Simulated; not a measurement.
# N2 on Au(111), bridge start, 2x2 cell: work function, bands and core levels

Aim: how the adsorbate changes the work function, the valence spectrum and the core levels in N2 on Au(111), bridge start, 2x2 cell.

Main program and level: unnamed code; DFT, PBE, plane-wave PAW, scalar-relativistic; PAW set soft_1, in the first sound run; inputs show where later runs differ.

## Step 1: Starting point

The cell holds 4 atoms: 4 Au. Cell: a = 2.942 Å, b = 2.942 Å, c = 22.205 Å, α = 90.0°, β = 90.0°, γ = 60.0°. It derives from Au. Vacuum lies along c.

## Step 2: The clean face

The clean face is the reference for what the added atoms change.

input.yaml reads:

```yaml
crystal:
  lattice:
    - [2.9415642097, 0.0, 0.0]
    - [1.4707821049, 2.5474693325, 0.0]
    - [0.0, 0.0, 22.2053313595]
  atoms:
    - { symbol: Au, position: [0.0, 0.0, 0.662243275] }
    - { symbol: Au, position: [0.666666667, 0.666666667, 0.554081092] }
    - { symbol: Au, position: [0.333333333, 0.333333333, 0.445918908] }
    - { symbol: Au, position: [0.0, 0.0, 0.337756725] }
kpoints:
  mp_grid: { grid: [18, 18, 1] }
scf:
  occupations: { method: fermi_dirac, width: 0.05 }
  n_extra_bands: 12
hamiltonian:
  xc: pbe
  pseudopotentials: { kind: paw, paw: { folder: soft_1 } }
output:
  forces: true
  write_potential: true
  volumetric_format: []
  dos:
    projected: true
    de: 0.05
    e_range: [-30, 12]
    method: { smearing: { sigma: 0.1, scheme: gaussian } }
efield:
  axis: 3
  dipole_correction: true
relax:
  f_tol: 0.03
  max_steps: 50
  constraints: [{ sites: [2, 3] }]
```

Started as:

```bash
$ dft run input.yaml --threads 8 --pin off --max-ram 40960MiB --backend cuda --events-out ev --progress --plain --runs-dir out
```

Numbers of over 12 decimals in the logs are rounded to 6 here.

Log:

```text
The last accepted step is kept in <dir> (removed where the run ends without a failure and the disk answers)
scf.n_extra_bands = 12 over 38 filled bands (N_el = 76.0): the run solves 50 bands
Engine: dft, aarch64-unknown-linux-gnu
Pseudopotentials: kind: paw
Pseudopotential: Au, paw, valence charge 19, recommended cutoff 420 eV (normal), soft_1/Au.paw
Functional definition: PBE
  parameter kappa = 0.804
  parameter beta = 0.066725
  exchange = pbe_x(kappa = kappa, mu = beta*pi^2/3)
  correlation = pbe_c(beta = beta)
[...]
Crystal: 4 atoms, lattice volume = 166.397 Å³
Basis set: ecut = 420 eV, 3207 PW (Γ), exchange–correlation on 40×40×300 points (8 copies of the dense FFT grid, shifted against one another)
Bands: 50, of which v1, the nominal top of the filled ones, is band 38 counted from 1 (37 counted from 0)
Symmetry: 6 space group operations
k-points: 37 of 324 (time reversal used)
Non-local potential: Au, projectors of the file, l = 0: 3, l = 1: 2, l = 2: 2, l = 3: 1
PAW form: soft (Blöchl's): semilocal exchange-correlation on the pseudo side does not see the compensation charge
PAW one-centre angular grid: Au, 590 points (default); XC on 64 Gauss nodes
Initial density: superposition of atomic densities (neutral atoms: chi_scale 0, normalization atom)
Initial wavefunctions: pseudopotential atomic-orbital guess
[...]
Functional: x = pbe(κ = 0.804, μ = 0.219515), c = pbe(β = 0.066725)
SCF iter   1: F=—  HF=-52605.106037 eV  |F-HF|=—  |Δ(HF+E_count)|=         —  Δρ=4.17e-2  dr2=3.61e0  ethr=3.10e-3  p=0.000 e·Å  D=1.78e-13 V/Å  ΔV_dip=-0.00 eV  dr2_dipole=3.05e-8  V_vac-E_F(+/−)=4.33/4.33 eV  ⟨swp⟩=7.5  Hψ=8170  notcnv=0  defer=69
efield: sawtooth ramp at fractional position 0.9500 (placed from the atoms, in the widest stretch of the axis that holds none; the zero of the levels goes with the place), width 0.1000; the density the first Hamiltonian is built on has a dipole p = 0.000 e·Å; the dipole correction subtracts the counter field D = 1.78e-13 V/Å, which shifts the + side's vacuum level by -0.00 eV against the − side's; the planar-averaged density in the ramp window peaks in size at 1.8e-5 e/Å³
preconditioner: auto → LDOS  [metal: Δε(μ)=0.057 eV  Ē_g=10.029 eV  σ=0.050 eV  W_gap=0.28  n_scr=16 (ndim 8)  ℏωp=19.1 eV  f_vac=0.527  D(μ)=1.26/eV (n_scr^D=8)  β→1.0]
SCF iter   2: F=—  HF=-52605.204106 eV  |F-HF|=—  |Δ(HF+E_count)|=   9.81e-2  Δρ=4.53e-2  dr2=3.21e0  ethr=3.10e-3  p=-0.000 e·Å  D=-4.46e-5 V/Å  ΔV_dip=0.00 eV  dr2_dipole=3.98e-7  V_vac-E_F(+/−)=5.77/5.77 eV  ⟨swp⟩=3.1  Hψ=4483  notcnv=0  defer=175
[...]
SCF iter   7: F=-52604.167274 eV  HF=-52604.167275 eV  |F-HF|=1.01e-6  |Δ(HF+E_count)|=   5.58e-6  Δρ=2.46e-5  dr2=2.07e-6  ethr=2.31e-8  p=-0.000 e·Å  D=-1.07e-7 V/Å  ΔV_dip=0.00 eV  dr2_dipole=6.61e-11  V_vac-E_F(+/−)=5.25/5.25 eV  ⟨swp⟩=19.1  Hψ=18644  notcnv=0
SCF 1 converged in 7 iterations: F = -52604.167274 eV  dr2 = 2.07e-6
  greatest PAW one-centre occupation: 1.000 electrons in one spin orbital (limit 2), on the Au atom at site 0 (counted from 0), in its partial waves of l = 0
relax step   1: F+E_penalty+E_count = -52604.16727428 eV  Δ(F+E_penalty+E_count) = +0.000e0 eV  max|allowed force component| = 1.497e-1 eV/Å  Δτ_max = 0.0000 Å  (7 SCF iters, dr2 threshold 2.25e-5 eV, accepted)
[...]
iter 1 solved again at ethr=9.72e-6 eV; its pass at ethr=3.10e-3 eV (dr2=7.39e-3 eV) is discarded
SCF iter   1: F=—  HF=-52604.165601 eV  |F-HF|=—  |Δ(HF+E_count)|=         —  Δρ=1.48e-3  dr2=7.73e-3  ethr=9.72e-6  p=-0.000 e·Å  D=-2.15e-7 V/Å  ΔV_dip=0.00 eV  dr2_dipole=2.31e-3  V_vac-E_F(+/−)=5.26/5.26 eV  ⟨swp⟩=2.6  Hψ=6158  notcnv=0  defer=181
efield: sawtooth ramp at fractional position 0.9500 (handed on by an earlier solve), width 0.1000; the density the first Hamiltonian is built on has a dipole p = -0.000 e·Å; the dipole correction subtracts the counter field D = -2.15e-7 V/Å, which shifts the + side's vacuum level by +0.00 eV against the − side's; the planar-averaged density in the ramp window peaks in size at 1.8e-5 e/Å³
[...]
SCF 2 converged in 5 iterations: F = -52604.166265 eV  dr2 = 1.36e-6
[...]
relax step   2: F+E_penalty+E_count = -52604.16626494 eV  Δ(F+E_penalty+E_count) = +1.009e-3 eV  max|allowed force component| = 1.870e-1 eV/Å  Δτ_max = 0.0552 Å  (5 SCF iters, dr2 threshold 1.40e-6 eV, rejected (line search))
[...]
SCF 3 converged in 6 iterations: F = -52604.168954 eV  dr2 = 3.86e-8
[...]
relax step   3: F+E_penalty+E_count = -52604.16895372 eV  Δ(F+E_penalty+E_count) = -1.679e-3 eV  max|allowed force component| = 3.324e-3 eV/Å  Δτ_max = 0.0228 Å  (6 SCF iters, accepted)
[...]
SCF converged after 6 iterations
Free energy (F): -52604.168954 eV
Harris-Foulkes:  -52604.168954 eV  (|F-HF|=2.00e-8)
Internal energy: -52604.153168 eV  (E = F + TS)
E sigma→0 (E₀):  -52604.161061 eV
Entropy (-TS):   -0.015786 eV (-3.947 meV/atom)
Fermi energy:    5.217616 eV
Dipole field:    D = -0.000554 V/Å  (p = -0.000509 e·Å, saw-weighted, corrected)
Work function:   Φ+ = 5.2625 eV   Φ− = 5.2502 eV
Levels:          The Fermi level and band energies are counted from a zero that moves with the ramp; work functions are not
--- Per-component energies (eV) ---
  E_band       = -1959.006671
  E_kinetic    = 2308.303215
  E_local      = -93278.538176  (includes V_loc(G=0)·N_el)
  E_nonlocal   = 392.822296
  E_hartree    = 45623.164731
  E_xc         = -858.034189
  E_vxc        = -1041.376298  (∫ρ·V_xc dr)
  E_paw        = -38927.319336  (= ΣΔE_a)
  E_vpaw       = -1586.523956  (= ΣTr[D̂ρ^β])
  E_aug_tail   = 0.006583  (compensation charges beyond the density's cutoff)
  E_efield     = 0.000000  (sawtooth field / dipole correction)
  E_vefield    = -0.000246  (∫n·V_field dr)
  E_ewald      = 32135.441709
  E_smearing   = -0.015786  (= −TS)
  E_closure    = 0.000000  (closes the sum)
  Σ components = -52604.168954   (vs F -52604.168954, Δ=0.00e0)
--- Forces (eV/Å), atoms counted from 1 ---
  atom   1  Au     0.00000000     0.00000000     0.00332441
  atom   2  Au     0.00000000     0.00000000     0.00056886
  atom   3  Au     0.00000000    -0.00000000     0.06458501
  atom   4  Au    -0.00000000    -0.00000000    -0.06846751
  max |Σ_I F_I| component: 1.08e-5 eV/Å
--- Band table (eV; the first three rows and the last of 37) ---
  k-point 0: bands = [... 34 lower, 2.5769, 3.0565, 3.0565, 3.3588, 3.3588, 4.2069, 5.6190, 9.8244, ... 8 higher]
  k-point 1: bands = [... 34 lower, 2.6524, 2.9281, 3.0547, 3.2584, 3.3622, 4.3918, 5.8780, 9.8721, ... 8 higher]
  k-point 2: bands = [... 34 lower, 2.5873, 2.7363, 3.0493, 3.2605, 3.3714, 4.7884, 6.5041, 10.0173, ... 8 higher]
  k-point 36: bands = [... 34 lower, 3.2227, 3.2244, 8.0187, 8.0225, 8.0640, 8.6475, 10.0054, 10.0102, ... 8 higher]
--- Relaxed structure (3 steps of the walk, 2 accepted, 0 SCFs on fresh bases) ---
  F+E_penalty+E_count = -52604.16895372 eV   max|allowed force component| = 3.324e-3 eV/Å
  atoms:
    - { symbol: Au, position: [0, 0, 0.662214] }
    - { symbol: Au, position: [0.666667, 0.666667, 0.553056] }
    - { symbol: Au, position: [0.333333, 0.333333, 0.445918908] }
    - { symbol: Au, position: [0.0, 0.0, 0.337757] }
```

Wall time 2.5 s (1 × NVIDIA GB200 with 8 threads of Arm Neoverse V2, shared host); peak memory 1.2 GiB; 7.8 s of CPU time.

The steps of the relaxation:

```
step  energy less that of the first step (eV)  largest force component (eV/Å)
   1                                   0.0000                          0.1497
   2                                   0.0010                          0.1870
   3                                  -0.0017                          0.0033
```

Relaxation step 2 was tried and not accepted.

Forces are held to the 6 operations that the run works with; a distortion that breaks them can't arise in this run.

The atoms that moved most (Å):

```
atom     dx     dy      dz  length
 Au2  0.000  0.000  -0.023   0.023
```

Final coordinates:

```xyz
4
Lattice="2.9416 0.0000 0.0000 1.4708 2.5475 0.0000 0.0000 0.0000 22.2053" Properties=species:S:1:pos:R:3
Au    0.0000    0.0000   14.7047
Au    2.9416    1.6983   12.2808
Au    1.4708    0.8492    9.9018
Au    0.0000    0.0000    7.5000
```

Numbers from this step:

```
free energy                                    : -52604.1690 eV
energy at zero smearing                        : -52604.1611 eV
smearing term TS                               : 0.01579 eV
Fermi energy                                   : 5.218 eV
symmetry operations                            : 6
zero of energy                                 : Fermi level
share of occupied states in no projected shell : 0.0117 of the occupied states in the window
DOS at the Fermi level                         : 2.047 states/eV/cell
work function, upper face                      : 5.263 eV
work function, lower face                      : 5.250 eV
```

The DOS has structure finer than the step of the table below, so its rows give means over 0.5 eV, whole bins alone (the curve runs from -10.5 to 9.62 eV). Peaks (eV: height): total -3.98: 13.4, -3.17: 10.2, -2.48: 11.8, -1.98: 13.5; Au 5d -3.98: 12.8, -3.17: 9.79, -2.48: 11.3, -1.98: 13.0; Au 6s -6.28: 1.51, 0.72: 1.37, 1.82: 1.58, 3.62: 1.35; Au 6p* 4.92: 2.70, 6.42: 2.89, 7.62: 3.59, 8.82: 3.50.

* holds the states left over by the projection beside any projected weight of its own. DOS against E, zero at the Fermi level; means over each step; values in states/eV/cell:

```
E (eV)   total    Au 5d   Au 6s   Au 6p*
  -9.5       0        0       0        0
  -9.0  0.0303   1.2e-4  0.0300   2.2e-4
  -8.5   0.237  0.00170   0.233  0.00211
  -8.0   0.284  0.00708   0.274  0.00327
  -7.5   0.519   0.0383   0.473  0.00742
  -7.0   0.718    0.110   0.597   0.0110
  -6.5    2.28     1.17    1.08   0.0224
  -6.0    4.89     3.74    1.11   0.0366
  -5.5    6.95     6.02   0.869   0.0568
  -5.0    6.41     6.05   0.290   0.0764
  -4.5    7.54     7.23   0.240   0.0782
  -4.0    11.6     11.1   0.364    0.131
  -3.5    9.27     8.69   0.449    0.134
  -3.0    8.96     8.59   0.263    0.104
  -2.5    10.1     9.70   0.325   0.0855
  -2.0    11.0     10.6   0.308   0.0599
  -1.5    4.13     3.70   0.386   0.0427
  -1.0    1.18    0.637   0.474   0.0675
  -0.5    1.09    0.440   0.540    0.112
   0.0    1.42    0.459   0.711    0.248
   0.5    1.19    0.289   0.628    0.277
   1.0    1.44    0.284   0.722    0.432
   1.5    1.04    0.144   0.475    0.424
   2.0    1.67    0.216   0.829    0.624
   2.5   0.858   0.0718   0.363    0.423
   3.0    1.36    0.113   0.671    0.571
   3.5    1.53    0.108   0.803    0.621
   4.0    1.30   0.0681   0.575    0.653
   4.5    1.44   0.0539   0.340     1.04
   5.0    2.22   0.0530   0.301     1.86
   5.5    1.79   0.0318   0.221     1.54
   6.0    1.96   0.0280   0.215     1.72
   6.5    2.70   0.0305   0.184     2.49
   7.0    2.07   0.0149  0.0780     1.98
   7.5    2.97   0.0230   0.121     2.82
   8.0    2.12   0.0127  0.0649     2.04
   8.5    2.71   0.0136  0.0578     2.63
   9.0    2.99   0.0122  0.0407     2.94
```

The planar mean, electrostatic potential oscillates, so the rows of the table below give means over windows of 1 Å about each position, cut where the curve ends. Its maxima inside the range that stand out by 2 % of the span (Å: eV): 8.7: 1.02, 11.1: 0.831, 13.5: 1.18. Its minima: 7.5: -15.4, 9.9: -15.7, 12.3: -15.7, 14.7: -15.4.

From the Fermi level. Planar mean, electrostatic potential against z; means over each step:

```
z (Å)  planar mean, electrostatic potential (eV)
    0                                       5.26
    1                                       5.25
    2                                       5.25
    3                                       5.25
    4                                       5.24
    5                                       5.17
    6                                       3.92
    7                                      -8.69
    8                                      -8.93
    9                                      -3.22
   10                                      -13.6
   11                                      -1.73
   12                                      -12.1
   13                                      -5.73
   14                                      -5.68
   15                                      -11.6
   16                                       2.75
   17                                       5.12
   18                                       5.25
   19                                       5.26
   20                                       5.26
   21                                       5.26
   22                                       5.26
```

The spectra weight each projected shell by its atomic cross section (Dirac–Hartree–Slater) and angular factor, for unpolarised light with the analyser at 54.7° from the beam. Broadening, on top of any smearing of the DOS itself: a Gaussian of 0.3 eV and a Lorentzian of 0.1 eV plus 0 times the binding energy (full widths), Fermi edge at 77 K. Each atom is damped by exp[−depth/(λ cos θ)], θ = 30° from the normal, λ from the universal curve. Curves are cut 10 eV under the photon energy, above any shell that the free atom's threshold puts out of reach, or at the lower edge of the window: 10.5 eV at 21.2 eV, 10.5 eV at 60 eV, 10.5 eV at 1486.7 eV and 10.5 eV at 8047.8 eV. Dipole terms alone, which is rough above 3 keV; no background, satellites or final-state effects.

How the area divides among the shells (%):

```
shell  21.2 eV  60 eV  1486.7 eV  8047.8 eV
Au 6s      0.3    0.1        1.3        4.0
Au 5d     99.6   99.9       98.7       95.9
```

Cross sections used, in Mb an electron:

```
shell  21.2 eV  60 eV  1486.7 eV  8047.8 eV
Au 6s    0.081  0.010     2.8e-4     1.5e-5
Au 5d      3.0    1.3     0.0024     3.9e-5
```

At the Fermi level the DOS is 2.05 states/eV a cell.

(Continued in part 2 of 5.)

[Logs are printed without paths, hosts, clocks, repeated set-up lines and the standing remarks that a program may print on its own settings, such as how far it seeks lower states.]

[Hosts, paths, dates, database ids (printed as entryN), source tags and the programs' standing remarks are cut or masked in the printed files.]

[Maps of the electrostatic potential energy from the program leave out the sawtooth potential of an applied field or a dipole correction, so their vacuum need not be flat; work functions include it.]
